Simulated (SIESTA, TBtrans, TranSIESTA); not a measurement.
# Green-function transport: Sc chain with one bond drawn out by 0.3 Å, first of a series, part 5 of 5

How does the conductance change along a series of junctions, the first being Sc chain with one bond drawn out by 0.3 Å? The current runs along the third cell vector; the first and last atoms are layers of the leads.

SIESTA 5.4.2, TranSIESTA 5.4.2 and TBtrans 5.4.2; PBEsol, numerical atomic orbitals (DZP), PseudoDojo norm-conserving files converted to PSML; Green functions with half-infinite leads (the session's first sound run).

So far, transmission at the Fermi level: step 4 (T(E) at 0 V, case stretch 0.3 Å) 3.25; step 6 (bias 0.5 V) 1.71; step 8 (another cell, case stretch 0.7 Å) 1.91; step 10 (another cell, case stretch 0.7 Å, bias 0.5 V) 1.14; step 13 (another cell, case stretch 1.2 Å, bias 0.5 V) 0.954.

## 16. Transmission and current under bias, case stretch 1.8 Å, bias 0.5 V

This step: PBEsol, numerical atomic orbitals (DZP), PseudoDojo norm-conserving files converted to PSML; open system by non-equilibrium Green functions (TBtrans 5.4.2).

Input file TBT.fdf:

```
TS.Voltage 0.5 eV
%block TBT.k
  1 0 0 0.0
  0 1 0 0.0
  0 0 1 0.0
%endblock TBT.k
%block TBT.Contour.line
  from -2.0125 eV to 2.0125 eV
  delta 0.025 eV
  method mid-rule
%endblock TBT.Contour.line
TBT.T.Bulk true
TBT.DOS.Gf true
TBT.T.Eig 3
TBT.Elecs.Eta 0.0001 eV
TBT.DOS.A true
TBT.Current.Orb true
%include DEV.fdf
```

Run with:

```console
$ OMP_NUM_THREADS=1 mpirun -n 4 tbtrans TBT.fdf > s3.tbt0.5.out
```

The log of the run:

```text
[set-up: chosen lines alone; mixer, timer, moment and ruler lines and repeats of a warning are left out throughout]
                           *  WELCOME TO TBtrans  *
reinit: Reading from file TBT.fdf
reinit: System Label: DEV
tbt: Number of transport k-points = 1
tbt: Electronic temperature (reference)             =  300.0000 K
tbt: Voltage                                        =    0.5000 Volts
tbt:           >> Electrodes <<
tbt: >> Left
tbt:   Chemical shift                               =    0.250000 eV
tbt:   Electronic temperature                       =  300.000000 K
[...]
tbt:   Chemical shift                               =   -0.250000 eV
tbt:   Electronic temperature                       =  300.000000 K
tbt:   Electrode self-energy imaginary Eta          =  0.1000E-03 eV
ts:              >> TBtrans contour <<
 Left principal cell is perfect!
 Right principal cell is perfect!
Region (4): [A]-device
  [ 4 -- 7 ]
  [ 1 -- 3 ]
  [ 4 -- 5 ]
  [ 8 -- 10 ]
  [ 6 -- 7 ]
Region (3): [TRI] device region
tbt: [memory] sum of electrode and sparse: 697.289 kB
tbt: Estimated file size of DEV.TBT.nc: 2.450 MB
[...]
Currents (ensure entire Fermi function window):
Left -> Right, V [V] / I [A]: 0.500000     V / 0.141949E-04 A
Left -> Right, V [V] / P [W]: 0.500000     V / -.329844E-05 W
```

Run time: 1.4 s. Hardware: 4 MPI ranks of Arm Neoverse V2, shared host; peak memory 0.21 GiB.

The current is 28.4 μA for both spins, so I/V is 0.733 G0. TBtrans prints one spin, half of that. By hand: Landauer's sum over the window from -0.25 to 0.25 eV: T at five even points is 0.599, 0.642, 0.752, 0.819, 0.832, Simpson's rule gives a mean of 0.732, and I ≈ 77.48 µS × 0.732 × 0.5 V = 28.3 μA, with sharp Fermi edges.

## 17. T(E) at 0 V, case stretch 2.5 Å

Changed here: stretch 2.5 Å. The self-consistent run for this step, of the same form as before, is left out; it ended after 42 cycles with 0.0018 electron out of balance.

TBT.fdf: that of step 16 with these lines changed.

```diff
@@ -1,2 +1,2 @@
-TS.Voltage 0.5 eV
+TS.Voltage 0 eV
 %block TBT.k
```

Run with:

```console
$ OMP_NUM_THREADS=1 mpirun -n 4 tbtrans TBT.fdf > s4.tbt0.out
```

The log of the run:

```text
[set-up: chosen lines alone; mixer, timer, moment and ruler lines and repeats of a warning are left out throughout]
                           *  WELCOME TO TBtrans  *
reinit: Reading from file TBT.fdf
reinit: System Label: DEV
tbt: Number of transport k-points = 1
tbt: Electronic temperature (reference)             =  300.0000 K
tbt: No applied bias
tbt:           >> Electrodes <<
tbt: >> Left
tbt:   Chemical shift                               =    0.000000 eV
tbt:   Electronic temperature                       =  300.000000 K
[...]
tbt:   Chemical shift                               =    0.000000 eV
tbt:   Electronic temperature                       =  300.000000 K
tbt:   Electrode self-energy imaginary Eta          =  0.1000E-03 eV
ts:              >> TBtrans contour <<
 Left principal cell is perfect!
 Right principal cell is perfect!
Region (4): [A]-device
  [ 4 -- 7 ]
  [ 1 -- 3 ]
  [ 4 -- 5 ]
  [ 8 -- 10 ]
  [ 6 -- 7 ]
Region (3): [TRI] device region
tbt: [memory] sum of electrode and sparse: 677.383 kB
tbt: Estimated file size of DEV.TBT.nc: 2.208 MB
[...]
Currents (ensure entire Fermi function window):
Left -> Right, V [V] / I [A]:  0.00000     V /  0.00000     A
Left -> Right, V [V] / P [W]:  0.00000     V /  0.00000     W
```

Elapsed: 1.4 s, on 4 MPI ranks; peak memory 0.21 GiB.

The conductance is 0.301 G0, 0.096 times that of the case stretch 0.3 Å. The largest eigenchannels at the Fermi level pass 0.27, 0.0054 and 0.0032.

## 18. Self-consistent junction under bias, case stretch 2.5 Å, bias 0.5 V

This step: PBEsol, numerical atomic orbitals (DZP), PseudoDojo norm-conserving files converted to PSML; open system by non-equilibrium Green functions (TranSIESTA 5.4.2).

At this level the bias starts from its own zero-bias density: 0.5 V.

Input file DEV.fdf:

```
SystemLabel DEV
NumberOfAtoms 10
NumberOfSpecies 1
%block ChemicalSpeciesLabel
  1 21 Sc
%endblock ChemicalSpeciesLabel
LatticeConstant 1.0 Ang
%block LatticeVectors
  9.000000 0.000000 0.000000
  0.000000 9.000000 0.000000
  0.000000 0.000000 30.500000
%endblock LatticeVectors
AtomicCoordinatesFormat Ang
%block AtomicCoordinatesAndAtomicSpecies
  4.500000 4.500000 1.400000 1
  4.500000 4.500000 4.200000 1
  4.500000 4.500000 7.000000 1
  4.500000 4.500000 9.800000 1
  4.500000 4.500000 12.600000 1
  4.500000 4.500000 17.900000 1
  4.500000 4.500000 20.700000 1
  4.500000 4.500000 23.500000 1
  4.500000 4.500000 26.300000 1
  4.500000 4.500000 29.100000 1
%endblock AtomicCoordinatesAndAtomicSpecies
XC.Functional GGA
XC.Authors PBEsol
PAO.BasisSize DZP
PAO.EnergyShift 0.01 Ry
PAO.SplitNorm 0.15
Mesh.Cutoff 300 Ry
ElectronicTemperature 300 K
Spin non-polarized
MaxSCFIterations 120
SCF.MustConverge true
SCF.DM.Tolerance 0.002
SCF.H.Tolerance 0.03 eV
TS.SCF.DM.Tolerance 0.0001
TS.SCF.H.Tolerance 3.675e-04 Ry
SCF.Mixer.Method Pulay
SCF.Mixer.Weight 0.1
SCF.Mixer.History 4
WriteMullikenPop 1
%block kgrid.MonkhorstPack
  1 0 0 0.0
  0 1 0 0.0
  0 0 5 0.0
%endblock kgrid.MonkhorstPack
%block TS.Elecs
  Left
  Right
%endblock TS.Elecs
%block TS.Elec.Left
  HS ELEC.TSHS
  DM-init bulk
  chemical-potential Left
  semi-inf-direction -A3
  electrode-position 1
  bulk true
  Eta 0.0001 eV
  Out-of-core true
  tbt.Out-of-core false
%endblock TS.Elec.Left
%block TS.Elec.Right
  HS ELEC.TSHS
  DM-init bulk
  chemical-potential Right
  semi-inf-direction +A3
  electrode-position end -1
  bulk true
  Eta 0.0001 eV
  Out-of-core true
  tbt.Out-of-core false
%endblock TS.Elec.Right
%block TS.ChemPots
  Left
  Right
%endblock TS.ChemPots
%block TS.ChemPot.Left
  mu V/2
  contour.eq
    begin
      C-Left
      T-Left
    end
%endblock TS.ChemPot.Left
%block TS.Contour.C-Left
  part circle
  from -70.0 eV + V/2 to -10 kT + V/2
  points 40
  method g-legendre
%endblock TS.Contour.C-Left
%block TS.Contour.T-Left
  part tail
  from prev to inf
  points 10
  method g-fermi
%endblock TS.Contour.T-Left
%block TS.ChemPot.Right
  mu -V/2
  contour.eq
    begin
      C-Right
      T-Right
    end
%endblock TS.ChemPot.Right
%block TS.Contour.C-Right
  part circle
  from -70.0 eV - V/2 to -10 kT - V/2
  points 40
  method g-legendre
%endblock TS.Contour.C-Right
%block TS.Contour.T-Right
  part tail
  from prev to inf
  points 10
  method g-fermi
%endblock TS.Contour.T-Right
TS.Elecs.Neglect.Principal true
TS.Contours.Eq.Pole 2.5 eV
%block TS.Contours.nEq
  neq
%endblock TS.Contours.nEq
%block TS.Contour.nEq.neq
  part line
  from -|V|/2 - 5 kT to |V|/2 + 5 kT
  delta 0.02 eV
  method mid-rule
%endblock TS.Contour.nEq.neq
SaveElectrostaticPotential true
DM.UseSaveDM true
SolutionMethod transiesta
TS.Voltage 0.5 eV
TS.SCF.dQ.Converge false
TS.Contours.nEq.Eta 0.005 eV
```

Run with:

```console
$ OMP_NUM_THREADS=1 mpirun -n 4 siesta DEV.fdf > s4.scf0.5.out
```

The log of the run:

```text
[...]
initatomlists: Number of atoms, orbitals, and projectors:     10   190   180
siesta: k-grid: Number of k-points = 3
ts: Voltage                                         =    0.5000 Volts
Attempting to read DM, EDM from TSDE file... Succeeded...
InitMesh: MESH = 96 x 96 x 320 = 2949120
[...]
iscf     Eharris(eV)        E_KS(eV)     FreeEng(eV)     dDmax    Ef(eV) dHmax(eV)
[...]
ts-scf:   39   -16399.875384   -16399.870820   -16399.870820  0.000163 -2.310087  0.002119
ts-q:    43.243    32.287     0.745    32.287     0.728  0.220E-02
[...]
ts-q:    43.243    32.287     0.745    32.287     0.728  0.213E-02
ts-scf:   42   -16399.869451   -16399.869727   -16399.869727  0.000040 -2.310087  0.001275
[...]
SCF Convergence by DM+H criterion
max |DM_out - DM_in|         :     0.0000404199
max |H_out - H_in|      (eV) :     0.0012751133
     Q(TS) - Q(dev)          :     0.0021349120
SCF cycle converged after 42 iterations
Total charge                  [Q]  :    110.00213
Excess charge                [dQ]  :  2.13491E-03
siesta:         Total =  -13105.308547
siesta:         Fermi =      -2.310087
dhscf: Vacuum level (max, mean) =    0.014065   -0.235442 eV
Job completed
```

Elapsed: 34 s, on 4 MPI ranks; peak memory 1.1 GiB.

The open region is not held to a fixed charge; it ends 0.0021 electron over neutrality, which is small.

## 19. Transmission and current under bias, case stretch 2.5 Å, bias 0.5 V

This step: PBEsol, numerical atomic orbitals (DZP), PseudoDojo norm-conserving files converted to PSML; open system by non-equilibrium Green functions (TBtrans 5.4.2).

TBT.fdf: that of step 17 with these lines changed.

```diff
@@ -1,2 +1,2 @@
-TS.Voltage 0 eV
+TS.Voltage 0.5 eV
 %block TBT.k
```

Run with:

```console
$ OMP_NUM_THREADS=1 mpirun -n 4 tbtrans TBT.fdf > s4.tbt0.5.out
```

The log of the run:

```text
[set-up: chosen lines alone; mixer, timer, moment and ruler lines and repeats of a warning are left out throughout]
                           *  WELCOME TO TBtrans  *
reinit: Reading from file TBT.fdf
reinit: System Label: DEV
tbt: Number of transport k-points = 1
tbt: Electronic temperature (reference)             =  300.0000 K
tbt: Voltage                                        =    0.5000 Volts
tbt:           >> Electrodes <<
tbt: >> Left
tbt:   Chemical shift                               =    0.250000 eV
tbt:   Electronic temperature                       =  300.000000 K
[...]
tbt:   Chemical shift                               =   -0.250000 eV
tbt:   Electronic temperature                       =  300.000000 K
tbt:   Electrode self-energy imaginary Eta          =  0.1000E-03 eV
ts:              >> TBtrans contour <<
 Left principal cell is perfect!
 Right principal cell is perfect!
Region (4): [A]-device
  [ 4 -- 7 ]
  [ 1 -- 3 ]
  [ 4 -- 5 ]
  [ 8 -- 10 ]
  [ 6 -- 7 ]
Region (3): [TRI] device region
tbt: [memory] sum of electrode and sparse: 677.383 kB
tbt: Estimated file size of DEV.TBT.nc: 2.208 MB
[...]
Currents (ensure entire Fermi function window):
Left -> Right, V [V] / I [A]: 0.500000     V / 0.770314E-05 A
Left -> Right, V [V] / P [W]: 0.500000     V / -.169204E-05 W
```

It took 1.4 s on 4 MPI ranks; peak memory 0.21 GiB.

The current is 15.4 μA for both spins, so I/V is 0.398 G0. TBtrans prints one spin, half of that. By hand: Landauer's sum over the window from -0.25 to 0.25 eV: T at five even points is 0.291, 0.311, 0.401, 0.479, 0.502, Simpson's rule gives a mean of 0.396, and I ≈ 77.48 µS × 0.396 × 0.5 V = 15.3 μA, with sharp Fermi edges.

## 20. T(E) at 0 V, box 9 × 9 × 31.2 Å, case stretch 3.2 Å

Changed here: stretch 3.2 Å. The self-consistent run for this step, of the same form as before, is left out; it ended after 41 cycles with 0.0015 electron out of balance.

TBT.fdf: that of step 19 with these lines changed.

```diff
@@ -1,2 +1,2 @@
-TS.Voltage 0.5 eV
+TS.Voltage 0 eV
 %block TBT.k
```

Run with:

```console
$ OMP_NUM_THREADS=1 mpirun -n 4 tbtrans TBT.fdf > s5.tbt0.out
```

The log of the run:

```text
[set-up: chosen lines alone; mixer, timer, moment and ruler lines and repeats of a warning are left out throughout]
                           *  WELCOME TO TBtrans  *
reinit: Reading from file TBT.fdf
reinit: System Label: DEV
tbt: Number of transport k-points = 1
tbt: Electronic temperature (reference)             =  300.0000 K
tbt: No applied bias
tbt:           >> Electrodes <<
tbt: >> Left
tbt:   Chemical shift                               =    0.000000 eV
tbt:   Electronic temperature                       =  300.000000 K
[...]
tbt:   Chemical shift                               =    0.000000 eV
tbt:   Electronic temperature                       =  300.000000 K
tbt:   Electrode self-energy imaginary Eta          =  0.1000E-03 eV
ts:              >> TBtrans contour <<
 Left principal cell is perfect!
 Right principal cell is perfect!
Region (4): [A]-device
  [ 4 -- 7 ]
  [ 1 -- 3 ]
  [ 4 -- 5 ]
  [ 8 -- 10 ]
  [ 6 -- 7 ]
Region (4): [TRI] device region
tbt: [memory] sum of electrode and sparse: 670.883 kB
tbt: Estimated file size of DEV.TBT.nc: 2.129 MB
[...]
Currents (ensure entire Fermi function window):
Left -> Right, V [V] / I [A]:  0.00000     V /  0.00000     A
Left -> Right, V [V] / P [W]:  0.00000     V /  0.00000     W
```

The job ended after 1.4 s (4 MPI ranks; peak memory 0.22 GiB).

The conductance is 0.108 G0, 0.034 times that of the case stretch 0.3 Å. At the Fermi level one eigenchannel carries it, with T = 0.11. The thermopower is positive, since T(E) falls through the Fermi level.

## 21. Comparing the runs

Results by setting:

```tsv
case	conductance (G₀)	thermopower (μV/K)
stretch 0.3 Å	3.146	-14.16
stretch 0.7 Å	1.941	-12.04
stretch 1.2 Å	0.9830	-9.619
stretch 1.8 Å	0.6145	-3.604
stretch 2.5 Å	0.3005	1.023
stretch 3.2 Å	0.1076	9.426
```

The runs together. Table of transmission by energy, zero at the Fermi level:

```tsv
energy (eV)	stretch 0.3 Å	stretch 0.7 Å	stretch 1.2 Å	stretch 1.8 Å	stretch 2.5 Å	stretch 3.2 Å
-2.000	0.995	1.000	0.832	0.358	0.103	0.0237
-1.800	0.996	1.000	0.894	0.469	0.151	0.0363
-1.600	0.997	1.000	0.920	0.546	0.194	0.0486
-1.400	0.998	1.000	0.926	0.590	0.227	0.0593
-1.200	0.999	0.999	0.924	0.613	0.251	0.0683
-1.000	1.000	0.996	0.916	0.623	0.268	0.0761
-0.800	1.000	0.993	0.907	0.629	0.282	0.0838
-0.600	1.000	0.988	0.899	0.635	0.296	0.0920
-0.400	0.999	0.984	0.892	0.642	0.311	0.101
-0.200	2.48	1.28	0.891	0.664	0.336	0.112
0.000	3.25	1.91	0.949	0.583	0.282	0.107
0.075	3.55	2.23	1.14	0.676	0.316	0.0962
0.100	3.55	2.23	1.19	0.728	0.338	0.0974
0.150	3.52	2.19	1.23	0.836	0.395	0.106
0.200	3.48	2.12	1.21	0.916	0.467	0.121
0.400	3.33	1.85	1.11	1.00	0.721	0.223
0.525	3.30	1.73	1.07	1.01	0.806	0.290
0.600	3.29	1.65	1.05	1.01	0.841	0.327
0.775	3.74	1.16	0.967	0.999	0.896	0.402
0.800	3.65	1.15	0.964	0.998	0.902	0.412
1.000	1.99	1.07	0.940	0.989	0.937	0.476
1.200	1.71	1.02	0.924	0.983	0.952	0.513
1.400	1.59	0.996	0.928	0.987	0.943	0.503
1.600	1.33	1.00	0.991	0.991	0.789	0.335
1.800	0.938	0.872	0.904	0.950	0.815	0.223
1.825	0.940	0.906	0.971	1.000	0.956	0.299
1.850	0.945	0.946	1.000	0.948	0.995	0.413
2.000	0.990	0.207	0.0977	0.0812	0.108	0.340
```

## 22. The open system under bias, box 9 × 9 × 31.2 Å, case stretch 3.2 Å, bias 0.5 V

This step: PBEsol, numerical atomic orbitals (DZP), PseudoDojo norm-conserving files converted to PSML; open system by non-equilibrium Green functions (TranSIESTA 5.4.2).

At this level the bias starts from its own zero-bias density: 0.5 V.

DEV.fdf: that of step 18 with these lines changed.

```diff
@@ -10,3 +10,3 @@
   0.000000 9.000000 0.000000
-  0.000000 0.000000 30.500000
+  0.000000 0.000000 31.200000
 %endblock LatticeVectors
@@ -19,7 +19,7 @@
   4.500000 4.500000 12.600000 1
-  4.500000 4.500000 17.900000 1
-  4.500000 4.500000 20.700000 1
-  4.500000 4.500000 23.500000 1
-  4.500000 4.500000 26.300000 1
-  4.500000 4.500000 29.100000 1
+  4.500000 4.500000 18.600000 1
+  4.500000 4.500000 21.400000 1
+  4.500000 4.500000 24.200000 1
+  4.500000 4.500000 27.000000 1
+  4.500000 4.500000 29.800000 1
 %endblock AtomicCoordinatesAndAtomicSpecies
```

Run with:

```console
$ OMP_NUM_THREADS=1 mpirun -n 4 siesta DEV.fdf > s5.scf0.5.out
```

The log of the run:

```text
[...]
initatomlists: Number of atoms, orbitals, and projectors:     10   190   180
siesta: k-grid: Number of k-points = 3
ts: Voltage                                         =    0.5000 Volts
Attempting to read DM, EDM from TSDE file... Succeeded...
InitMesh: MESH = 96 x 96 x 360 = 3317760
[...]
iscf     Eharris(eV)        E_KS(eV)     FreeEng(eV)     dDmax    Ef(eV) dHmax(eV)
[...]
ts-scf:   53   -16399.579851   -16399.579248   -16399.579248  0.000391 -2.313397  0.006031
ts-q:    43.201    32.287     0.759    32.287     0.754  0.160E-02
[...]
ts-q:    43.201    32.287     0.759    32.287     0.755  0.153E-02
ts-scf:   56   -16399.578665   -16399.580779   -16399.580779  0.000067 -2.313397  0.002039
[...]
SCF Convergence by DM+H criterion
max |DM_out - DM_in|         :     0.0000672200
max |H_out - H_in|      (eV) :     0.0020389089
     Q(TS) - Q(dev)          :     0.0015323892
SCF cycle converged after 56 iterations
Total charge                  [Q]  :    110.00153
Excess charge                [dQ]  :  1.53239E-03
siesta:         Total =  -13105.019599
siesta:         Fermi =      -2.313397
dhscf: Vacuum level (max, mean) =    0.016045   -0.250470 eV
Job completed
```

The job ended after 48 s (4 MPI ranks; peak memory 1.1 GiB).

The open region is not held to a fixed charge; it ends 0.0015 electron over neutrality, which is small.

## 23. Transmission and current under bias, box 9 × 9 × 31.2 Å, case stretch 3.2 Å, bias 0.5 V

This step: PBEsol, numerical atomic orbitals (DZP), PseudoDojo norm-conserving files converted to PSML; open system by non-equilibrium Green functions (TBtrans 5.4.2).

TBT.fdf: that of step 20 with these lines changed.

```diff
@@ -1,2 +1,2 @@
-TS.Voltage 0 eV
+TS.Voltage 0.5 eV
 %block TBT.k
```

Run with:

```console
$ OMP_NUM_THREADS=1 mpirun -n 4 tbtrans TBT.fdf > s5.tbt0.5.out
```

The log of the run:

```text
[set-up: chosen lines alone; mixer, timer, moment and ruler lines and repeats of a warning are left out throughout]
                           *  WELCOME TO TBtrans  *
reinit: Reading from file TBT.fdf
reinit: System Label: DEV
tbt: Number of transport k-points = 1
tbt: Electronic temperature (reference)             =  300.0000 K
tbt: Voltage                                        =    0.5000 Volts
tbt:           >> Electrodes <<
tbt: >> Left
tbt:   Chemical shift                               =    0.250000 eV
tbt:   Electronic temperature                       =  300.000000 K
[...]
tbt:   Chemical shift                               =   -0.250000 eV
tbt:   Electronic temperature                       =  300.000000 K
tbt:   Electrode self-energy imaginary Eta          =  0.1000E-03 eV
ts:              >> TBtrans contour <<
 Left principal cell is perfect!
 Right principal cell is perfect!
Region (4): [A]-device
  [ 4 -- 7 ]
  [ 1 -- 3 ]
  [ 4 -- 5 ]
  [ 8 -- 10 ]
  [ 6 -- 7 ]
Region (4): [TRI] device region
tbt: [memory] sum of electrode and sparse: 670.883 kB
tbt: Estimated file size of DEV.TBT.nc: 2.129 MB
[...]
Currents (ensure entire Fermi function window):
Left -> Right, V [V] / I [A]: 0.500000     V / 0.249483E-05 A
Left -> Right, V [V] / P [W]: 0.500000     V / -.543835E-06 W
```

Wall time 1.4 s (4 MPI ranks); peak memory 0.22 GiB.

The current is 4.99 μA for both spins, so I/V is 0.129 G0. TBtrans prints one spin, half of that. By hand: Landauer's sum over the window from -0.25 to 0.25 eV: T at five even points is 0.105, 0.0979, 0.121, 0.155, 0.179, Simpson's rule gives a mean of 0.128, and I ≈ 77.48 µS × 0.128 × 0.5 V = 4.96 μA, with sharp Fermi edges.

## 24. Trend over the series

This step: conductance over a series of junctions (SIESTA post-processed).

The members are gathered to read the trend.

Table of conductance by stretch:

```tsv
stretch (Å)	conductance (G0 = 2e²/h, a cell)
0.30	3.15
0.70	1.94
1.20	0.983
1.80	0.615
2.50	0.301
3.20	0.108
```

The thermopower by stretch:

```tsv
stretch (Å)	thermopower (μV/K)
0.30	-14.2
0.70	-12.0
1.20	-9.62
1.80	-3.60
2.50	1.02
3.20	9.43
```

## 25. Summary of results

```
conductance, stretch 0.3 Å : 3.15 G₀
conductance, stretch 3.2 Å : 0.108 G₀
```

What this shows: The conductance goes from 3.15 to 0.108 G0 as the stretch goes from 0.3 to 3.2 Å, falling at every step. In the case stretch 0.3 Å the junction passes 87 % of what the lead's channels allow, close to ballistic. The geometry stands as built, unrelaxed. No spin polarisation was allowed, although thin structures of Sc can carry moments. A band edge of the lead lies within 0.04 eV of the Fermi level in the cases stretch 0.3 Å, stretch 0.7 Å, stretch 1.2 Å, stretch 1.8 Å and stretch 2.5 Å, so small shifts move those values. The leads are evenly spaced chains of single atoms, an idealisation: real ones can dimerise or buckle, and some carry moments. Of the session's 35 records, 13 are not shown: repeated electrode runs and relaxations, cycles of the same form as earlier ones, some side tests of settings, or summaries that rest on unsound runs.

[Logs are printed without paths, hosts, clocks, repeated set-up lines and the standing remarks that a program may print on its own settings, such as how far it seeks lower states.]

[Hosts, paths, dates, database ids (printed as entryN), source tags and the programs' standing remarks are cut or masked in the printed files.]

[The hand estimate by Mott's formula is printed only where it lies within 25 % of the full integral.]
